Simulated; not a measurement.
**PdS2 monolayer (2H): phonons and vibrational spectra**

How does PdS2 monolayer (2H) vibrate, and is this structure a minimum?

Calculated with an electronic-structure code; DFT PBEsol, scalar-relativistic, plane waves, PAW.

## 1. The starting structure

The cell holds 3 atoms: 1 Pd and 2 S. Cell: a = 3.520 Å, b = 3.520 Å, c = 20.000 Å, α = 90.0°, β = 90.0°, γ = 120.0°. Vacuum lies along c.

Coordinates:

```cif
data_structure
_symmetry_space_group_name_H-M 'P 1'
_symmetry_Int_Tables_number 1
_cell_length_a 3.5200
_cell_length_b 3.5200
_cell_length_c 20.0000
_cell_angle_alpha 90.000
_cell_angle_beta 90.000
_cell_angle_gamma 120.000
_cell_volume 214.61
loop_
_atom_site_label
_atom_site_type_symbol
_atom_site_fract_x
_atom_site_fract_y
_atom_site_fract_z
_atom_site_occupancy
Pd1 Pd 0.33333 0.66667 0.50000 1
S2 S 0.66667 0.33333 0.57750 1
S3 S 0.66667 0.33333 0.42250 1
```

## 2. Rough relaxation

A rough relaxation comes first, because large forces or stress need no tight tolerances yet.

The program solves this slab on a cell height of its own, 30.0 Å, in place of the one typed.

File input.yaml:

```yaml
crystal:
  lattice:
    - [3.52, 0.0, 0.0]
    - [-1.76, 3.04841, 0.0]
    - [0.0, 0.0, 20.0]
  atoms:
    - { symbol: Pd, position: [0.333333, 0.666667, 0.5] }
    - { symbol: S, position: [0.666667, 0.333333, 0.5775] }
    - { symbol: S, position: [0.666667, 0.333333, 0.4225] }
  periodic: [true, true, false]
kpoints:
  mp_grid: { grid: [6, 6, 1] }
hamiltonian:
  xc: pbesol
scf:
  occupations: { method: gaussian, width: 0.1 }
output:
  forces: true
  stress: true
  eigenvalues: true
relax:
  adjacent_minimum: "off"
  f_tol: 0.05
  max_steps: 80
  cell: { stress_2d_tol: 0.02 }
```

The run is started by

```console
dft run input.yaml --threads 8 --pin off --max-ram 14336MiB --backend cpu --events-out ev --progress --plain --runs-dir out
```

Numbers of over 12 decimals in the logs are rounded to 6 here.

Output:

```text
[...]
F+E_penalty+E_count = -8676.27281002 eV   max|allowed force component| = 1.524e-3 eV/Å   (the final SCF, on the basis selected at the relaxed cell)
  cell:  # Å, volume = 380.2295 Å³
    - [3.825577, 0, 0.0]
    - [-1.912789, 3.313047, 0.0]
    - [0.0, 0.0, 30.0]
  atoms:
    - { symbol: Pd, position: [0.333333, 0.666667, 0.333333] }
    - { symbol: S, position: [0.666667, 0.333333, 0.368021] }
    - { symbol: S, position: [0.666667, 0.333333, 0.298646] }
[key lines of the parts left out:]
SCF converged after 6 iterations
Free energy (F): -8676.272810 eV
Fermi energy:    -4.026567 eV
P = ½ c Tr σ = 0.0060 N/m
```

Run time: 11 s. Hardware: 8 threads of Arm Neoverse V2, shared host; peak memory 0.7 GiB.

Relaxation path:

| step | energy less that of the first step (eV) | largest force component (eV/Å) | volume (Å³) |
| --- | --- | --- | --- |
| 1 | 0.0000 | 1.8714 | 321.91 |
| 2 | -0.5486 | 0.3457 | 313.16 |
| 3 | -0.5608 | 0.0968 | 312.34 |
| 4 | -0.5644 | 0.0221 | 315.08 |
| 5 | -0.5804 | 0.3149 | 326.42 |
| 6 | -0.6781 | 0.8364 | 348.23 |
| 7 | -0.8817 | 0.5369 | 381.17 |
| 8 | -0.8607 | 0.6191 | 369.59 |
| 9 | -0.8916 | 0.0060 | 378.92 |
| 10 | -0.8916 | 0.0008 | 379.29 |
| 11* | -0.8963 | 0.0012 | 379.29 |
| 12 | -0.8964 | 0.0015 | 380.23 |
| 13* | -0.8964 | 0.0015 | 380.23 |

Relaxation steps marked * repeat the geometry before them on a plane-wave basis chosen anew for their cell, so energy and pressure can jump there. Relaxation step 8 was tried and not accepted.

The run keeps the 12 symmetry operations that it works with, so distortions that break them were not tested.

| cell as run | before | after | change |
| --- | --- | --- | --- |
| a (Å) | 3.520 | 3.826 | +8.7 % |
| b (Å) | 3.520 | 3.826 | +8.7 % |

The atoms that moved most (Å, along periodic axes as changes of fractional coordinates times the final cell, across vacuum about the mean position):

| atom | dx | dy | dz | length |
| --- | --- | --- | --- | --- |
| S3 | 0.000 | 0.000 | 0.509 | 0.509 |
| S2 | 0.000 | 0.000 | -0.509 | 0.509 |

The relaxed structure:

```xyz
3
Lattice="3.8256 0.0000 0.0000 -1.9128 3.3130 0.0000 0.0000 0.0000 30.0000" Properties=species:S:1:pos:R:3
Pd    0.0000    2.2087   10.0000
S     1.9128    1.1043   11.0406
S     1.9128    1.1043    8.9594
```

This step gave:

- gap on the k-mesh: 0 eV
- area per atom: 4.225 Å²

The relaxation ends with a largest force component of 0.0015 eV/Å.

## 3. Bringing the structure to rest

Harmonic phonons are second derivatives at a point where the forces vanish, and they are wanted at zero stress, so atoms and cell are relaxed first.

input.yaml, the sections that differ from step 2:

```yaml
crystal:
  lattice:
    - [3.8255773152, 0.0, 0.0]
    - [-1.9127886576, 3.3130471391, 0.0]
    - [0.0, 0.0, 30.0]
  atoms:
    - { symbol: Pd, position: [0.3333333333, 0.6666666667, 0.3333333333] }
    - { symbol: S, position: [0.6666666667, 0.3333333333, 0.3680211539] }
    - { symbol: S, position: [0.6666666667, 0.3333333333, 0.2986455128] }
  periodic: [true, true, false]
kpoints:
  mp_grid: { grid: [12, 12, 1] }
relax:
  adjacent_minimum: "off"
  f_tol: 0.005
  max_steps: 80
  cell: { stress_2d_tol: 0.02 }
# hamiltonian, scf, output: as in step 2
```

Output:

```text
[...]
Crystal: 3 atoms, lattice volume = 380.230 Å³
Basis set: ecut = 420 eV, 7445 PW (Γ), exchange–correlation on 54×54×432 points (8 copies of the dense FFT grid, shifted against one another)
Bands: 19, of which v1, the nominal top of the filled ones, is band 15 counted from 1 (14 counted from 0)
Symmetry: 12 space group operations
[...]
--- Relaxed structure (3 steps of the walk, 3 accepted, 1 SCFs on fresh bases) ---
[...]
cell:  # Å, volume = 380.6300 Å³
    - [3.827591, 0.0, 0.0]
    - [-1.913796, 3.314791, 0.0]
    - [0.0, 0.0, 30.0]
  atoms:
    - { symbol: Pd, position: [0.333333, 0.666667, 0.333333] }
    - { symbol: S, position: [0.666667, 0.333333, 0.367980] }
    - { symbol: S, position: [0.666667, 0.333333, 0.298687] }
[key lines of the parts left out:]
SCF converged after 7 iterations
Free energy (F): -8676.272542 eV
Fermi energy:    -4.071938 eV
P = ½ c Tr σ = -0.0016 N/m
```

It took 8.3 s on 8 threads; peak memory 0.84 GiB.

Little changed from the start: no atom moved by 0.005 Å and no cell edge by 0.1 %.

This step gave:

```yaml
area_per_atom: 4.229 Å²
```

## 4. Relaxing to small forces for the phonons

Phonons need a cell at rest on their own settings, so the relaxation is repeated with tight tolerances on forces and stress on the k mesh and occupations of the first response run.

File input.yaml:

```yaml
crystal:
  lattice:
    - [3.827591322, 0.0, 0.0]
    - [-1.913795661, 3.3147913201, 0.0]
    - [0.0, 0.0, 30.0]
  atoms:
    - { symbol: Pd, position: [0.3333333333, 0.6666666667, 0.3333333333] }
    - { symbol: S, position: [0.6666666667, 0.3333333333, 0.3679799248] }
    - { symbol: S, position: [0.6666666667, 0.3333333333, 0.2986867419] }
  periodic: [true, true, false]
kpoints:
  mp_grid: { grid: [12, 12, 1] }
hamiltonian:
  xc: pbesol
scf:
  occupations: { method: methfessel_paxton, width: 0.15 }
output:
  forces: true
  stress: true
  eigenvalues: true
  write_density: true
  write_potential: true
  elf: true
  volumetric_format: npy
relax:
  adjacent_minimum: "off"
  f_tol: 0.001
  max_steps: 60
  cell: { stress_2d_tol: 0.002 }
```

Output:

```text
[...]
Crystal: 3 atoms, lattice volume = 380.630 Å³
Basis set: ecut = 420 eV, 7445 PW (Γ), exchange–correlation on 54×54×432 points (8 copies of the dense FFT grid, shifted against one another)
Bands: 19, of which v1, the nominal top of the filled ones, is band 15 counted from 1 (14 counted from 0)
Symmetry: 12 space group operations
[...]
--- Relaxed structure (3 steps of the walk, 3 accepted, 1 SCFs on fresh bases) ---
[...]
cell:  # Å, volume = 380.6389 Å³
    - [3.827636, 0.0, 0.0]
    - [-1.913818, 3.314830, 0.0]
    - [0.0, 0.0, 30.0]
  atoms:
    - { symbol: Pd, position: [0.333333, 0.666667, 0.333333] }
    - { symbol: S, position: [0.666667, 0.333333, 0.367973] }
    - { symbol: S, position: [0.666667, 0.333333, 0.298693] }
[key lines of the parts left out:]
SCF converged after 9 iterations
Free energy (F): -8676.270552 eV
Fermi energy:    -4.071291 eV
P = ½ c Tr σ = 0.0010 N/m
```

Wall time 8.9 s (8 threads); peak memory 0.85 GiB; 64 s of CPU time.

Little changed from the start: no atom moved by 0.005 Å and no cell edge by 0.1 %.

Valence density in the ac plane at fractional y = 0.333, with atoms of S within 0.2 Å of it. It is the smooth field of the valence electrons, not physical close to the nuclei.

Values in units of 1e-1 e/Å³, 24 rows by 14 columns, each cell a mean:
```
0.0 0.0 0.0 0.0 0.0 0.0 0.0 0.0 0.0 0.0 0.0 0.0 0.0 0.0
0.0 0.0 0.0 0.0 0.0 0.0 0.0 0.0 0.0 0.0 0.0 0.0 0.0 0.0
0.0 0.0 0.0 0.0 0.0 0.0 0.0 0.0 0.0 0.0 0.0 0.0 0.0 0.0
0.0 0.0 0.0 0.0 0.0 0.0 0.0 0.0 0.0 0.0 0.0 0.0 0.0 0.0
0.0 0.0 0.0 0.0 0.0 0.0 0.0 0.0 0.0 0.0 0.0 0.0 0.0 0.0
0.0 0.0 0.0 0.0 0.0 0.0 0.0 0.0 0.0 0.0 0.0 0.0 0.0 0.0
0.0 0.0 0.0 0.0 0.0 0.0 0.0 0.0 0.0 0.0 0.0 0.0 0.0 0.0
0.0 0.0 0.0 0.0 0.0 0.0 0.0 0.0 0.0 0.0 0.0 0.0 0.0 0.0
0.0 0.0 0.0 0.0 0.0 0.0 0.0 0.0 0.0 0.0 0.0 0.0 0.0 0.0
0.0 0.0 0.0 0.0 0.0 0.0 0.0 0.0 0.0 0.0 0.0 0.0 0.0 0.0
0.0 0.0 0.0 0.0 0.0 0.0 0.0 0.0 0.0 0.0 0.0 0.0 0.0 0.0
0.0 0.0 0.0 0.0 0.0 0.0 0.0 0.0 0.0 0.0 0.0 0.0 0.0 0.0
0.0 0.0 0.0 0.0 0.0 0.0 0.0 0.0 0.0 0.0 0.0 0.0 0.0 0.0
0.0 0.0 0.0 0.0 0.0 0.1 0.1 0.2 0.2 0.2 0.2 0.2 0.1 0.1
0.9 0.6 0.4 0.5 0.8 1.6 3.2 5.7 6.6 6.2 6.5 6.2 4.1 2.2
2.6 2.5 2.7 2.7 2.6 3.4 5.3 8.4 8.8 7.6 8.3 8.8 6.5 4.0
2.5 2.2 2.2 2.2 2.3 3.4 5.8 9.2 9.1 7.0 8.1 9.5 7.1 4.2
0.7 0.4 0.3 0.3 0.5 1.1 2.2 4.1 5.2 5.5 5.4 4.6 2.8 1.5
0.0 0.0 0.0 0.0 0.0 0.0 0.0 0.1 0.1 0.1 0.1 0.1 0.1 0.0
0.0 0.0 0.0 0.0 0.0 0.0 0.0 0.0 0.0 0.0 0.0 0.0 0.0 0.0
0.0 0.0 0.0 0.0 0.0 0.0 0.0 0.0 0.0 0.0 0.0 0.0 0.0 0.0
0.0 0.0 0.0 0.0 0.0 0.0 0.0 0.0 0.0 0.0 0.0 0.0 0.0 0.0
0.0 0.0 0.0 0.0 0.0 0.0 0.0 0.0 0.0 0.0 0.0 0.0 0.0 0.0
0.0 0.0 0.0 0.0 0.0 0.0 0.0 0.0 0.0 0.0 0.0 0.0 0.0 0.0
```
Columns run along a (3.8 Å), rows up along c (30.0 Å). Atoms in or near the plane, at fractional coordinates: S at (0.67, 0.37), S at (0.67, 0.30).

ELF in the ac plane at fractional y = 0.333, with atoms of S within 0.2 Å of it. It is the smooth field of the valence electrons, not physical close to the nuclei.

Ten even steps from '_' (0.00) to '@' (0.81), each cell a mean:
```
____________________________
____________________________
____________________________
____________________________
____________________________
____________________________
____________________________
____________________________
____________________________
____________________________
____________________________
____________________________
____________________________
____________....::::::::..__
==..__..--**@@@@@@%%%%@@@@%%
--::::::--==##%%**++++####++
==::::::--**%%%%**==++%%%%##
--..____::++%%@@@@@@@@@@%%**
______________..........____
____________________________
____________________________
____________________________
____________________________
____________________________
```
Columns run along a (3.8 Å), rows up along c (30.0 Å). Atoms in or near the plane, at fractional coordinates: S at (0.67, 0.37), S at (0.67, 0.30).

Electrostatic potential energy in the ac plane at fractional y = 0.333, with atoms of S within 0.2 Å of it. With pseudopotentials it is smooth inside the atoms' cores, unlike the true potential.

Ten even steps from '0' (-29 eV) to '9' (0 eV), each cell a mean:
```
99999999999999
99999999999999
99999999999999
99999999999999
99999999999999
99999999999999
99999999999999
99999999999999
99999999999999
99999999999999
99999999999999
99999999999999
99999999999999
99999999999999
99999974323468
88888862101147
88888851000037
99999986544579
99999999999999
99999999999999
99999999999999
99999999999999
99999999999999
99999999999999
```
Columns run along a (3.8 Å; values clipped at the 3rd and 97th percentile), rows up along c (30.0 Å). Atoms in or near the plane, at fractional coordinates: S at (0.67, 0.37), S at (0.67, 0.30).

The largest force component left is 0.0041 meV/Å, within the tolerances set.

## 5. Zone-centre response

The zone centre comes first: it holds the modes that light can see, as far as symmetry allows. No field response is asked, since the mesh shows no gap.

input.yaml, the sections that differ from step 4:

```yaml
crystal:
  lattice:
    - [3.8276359963, 0.0, 0.0]
    - [-1.9138179982, 3.3148300093, 0.0]
    - [0.0, 0.0, 30.0]
  atoms:
    - { symbol: Pd, position: [0.3333333333, 0.6666666667, 0.3333333333] }
    - { symbol: S, position: [0.6666666667, 0.3333333333, 0.3679734375] }
    - { symbol: S, position: [0.6666666667, 0.3333333333, 0.2986932292] }
  periodic: [true, true, false]
output:
  eigenvalues: true
phonons:
  method: dfpt
# kpoints, hamiltonian, scf: as in step 4
# relax: removed
```

Output:

```text
[...]
Crystal: 3 atoms, lattice volume = 380.639 Å³
Basis set: ecut = 420 eV, 7445 PW (Γ), exchange–correlation on 54×54×432 points (8 copies of the dense FFT grid, shifted against one another)
Bands: 19, of which v1, the nominal top of the filled ones, is band 15 counted from 1 (14 counted from 0)
Symmetry: 12 space group operations
k-points: 43 of 144 (irreducible under 2 space group operations, time reversal used)
[...]
SCF iter   1: F=—  HF=-8676.289823 eV  |F-HF|=—  |Δ(HF+E_count)|=         —  Δρ=4.52e-3  dr2=1.20e-1  ethr=1.77e-3  ⟨swp⟩=12.7  Hψ=7094  notcnv=0
[...]
SCF iter   9: F=-8676.270552 eV  HF=-8676.270552 eV  |F-HF|=2.11e-10  |Δ(HF+E_count)|=   1.75e-9  S|Δr|=    0.00e0  Δρ=3.46e-8  dr2=2.19e-12  ethr=1.00e-12  ⟨swp⟩=16.7  Hψ=6938  notcnv=0
SCF 1 converged in 9 iterations: F = -8676.270552 eV  dr2 = 2.19e-12
[...]
DFPT response loops at Γ: preconditioner auto → none (partly filled bands, converged f_vac=0.810); β = 0.50; Broyden in place of MSR1
SCF converged after 9 iterations
[...]
Free energy (F): -8676.270552 eV
[...]
Internal energy: -8676.271498 eV  (E = F + TS)
E sigma→0 (E₀):  -8676.270789 eV
Entropy (-TS):   0.000946 eV (0.315 meV/atom)
Fermi energy:    -4.071289 eV
[...]
--- Band table (eV; the first three rows and the last of 43) ---
  k-point 0: bands = [... 11 lower, -6.1688, -4.0732, -4.0732, -4.0645, -4.0645, -3.1332, -2.6354, -0.2891]
  k-point 1: bands = [... 11 lower, -6.2131, -4.4292, -4.2532, -4.2262, -4.0076, -3.0610, -2.2391, -0.2067]
  k-point 2: bands = [... 11 lower, -6.3622, -5.0858, -4.6710, -4.6418, -3.8356, -2.8600, -1.5032, 0.0312]
  k-point 42: bands = [... 11 lower, -7.3644, -7.0812, -6.0912, -6.0210, -3.4398, -1.8837, 1.3394, 1.5454]
--- Phonons (Γ-DFPT): 4 representative perturbations + reference, on 43 of 144 k-points (Σ response iterations 23) ---
  k mesh reduced under 2 symmetry operations, with k and −k counted as one. Each operation leaves every solved perturbation unchanged. A smaller set is not used because it would not reduce the number of displacements times k-points to solve
  ASR residual: 7.302e-5 → 0.000e0 eV/Å²; symmetrization residual: 1.227e-5 eV/Å²
  ASR residual per site (eV/Å²): 3.65e-5 7.30e-5 7.30e-5
  Γ frequencies (cm⁻¹): -118.95 -118.95 0.00 0.00 0.00 81.78 174.21 174.21 484.26
  non-analytic LO–TO correction: not included (Born effective charges unavailable; polar crystals: no LO–TO splitting at Γ)
```

The job ended after 28 s (8 threads; peak memory 1.6 GiB; 3.4 min of CPU time).

In the SCF lines HF is the Harris–Foulkes energy and dr2 the Hartree energy of the density residual, in eV; the loop may stop once dr2 is under the threshold and the program's other checks hold. Hψ counts applications of the Hamiltonian.

Numbers from this step:

```
sum-rule residual before enforcement                    : 7.30e-5 eV/Å²
point group                                             : -6m2
highest optical mode at the zone centre (no LO-TO term) : 484.3 cm⁻¹
lowest optical zone-centre mode                         : -119.0 cm⁻¹
```

Patterns of degenerate modes are one choice out of their space. Modes at Γ, with each element's share of the kinetic energy (negative means imaginary):

| mode | frequency (cm⁻¹) | symmetry | Pd % | S % |
| --- | --- | --- | --- | --- |
| 1 | -119.0 | E' | 38 | 62 |
| 2 | -119.0 | E' | 38 | 62 |
| 3 | 0.0 | acoustic | 62 | 38 |
| 4 | 0.0 | acoustic | 62 | 38 |
| 5 | 0.0 | acoustic | 62 | 38 |
| 6 | 81.8 | A2'' | 38 | 62 |
| 7 | 174.2 | E'' | 0 | 100 |
| 8 | 174.2 | E'' | 0 | 100 |
| 9 | 484.3 | A1' | 0 | 100 |

Displacements in mode 2 (-119.0 cm⁻¹), the largest set to 1:
```
Pd1  0.00  0.60  0.00
S2   0.00 -1.00  0.00
S3   0.00 -1.00  0.00
```

Displacements in mode 6 (81.8 cm⁻¹), the largest set to 1:
```
Pd1  0.00  0.00  0.60
S2   0.00  0.00 -1.00
S3   0.00  0.00 -1.00
```

Before it was imposed, the acoustic sum rule was missed by 7.3e-5 eV/Å². Small misses are needed for a sound result but don't prove that mesh and cutoff are converged. The lowest optical mode is imaginary, 119.0i cm⁻¹, so the energy falls along it.

(Continued in part 2 of 2.)

[Logs are printed without paths, hosts, clocks, repeated set-up lines and the standing remarks that a program may print on its own settings, such as how far it seeks lower states.]

[Hosts, paths, dates, database ids (printed as entryN), source tags and the programs' standing remarks are cut or masked in the printed files.]
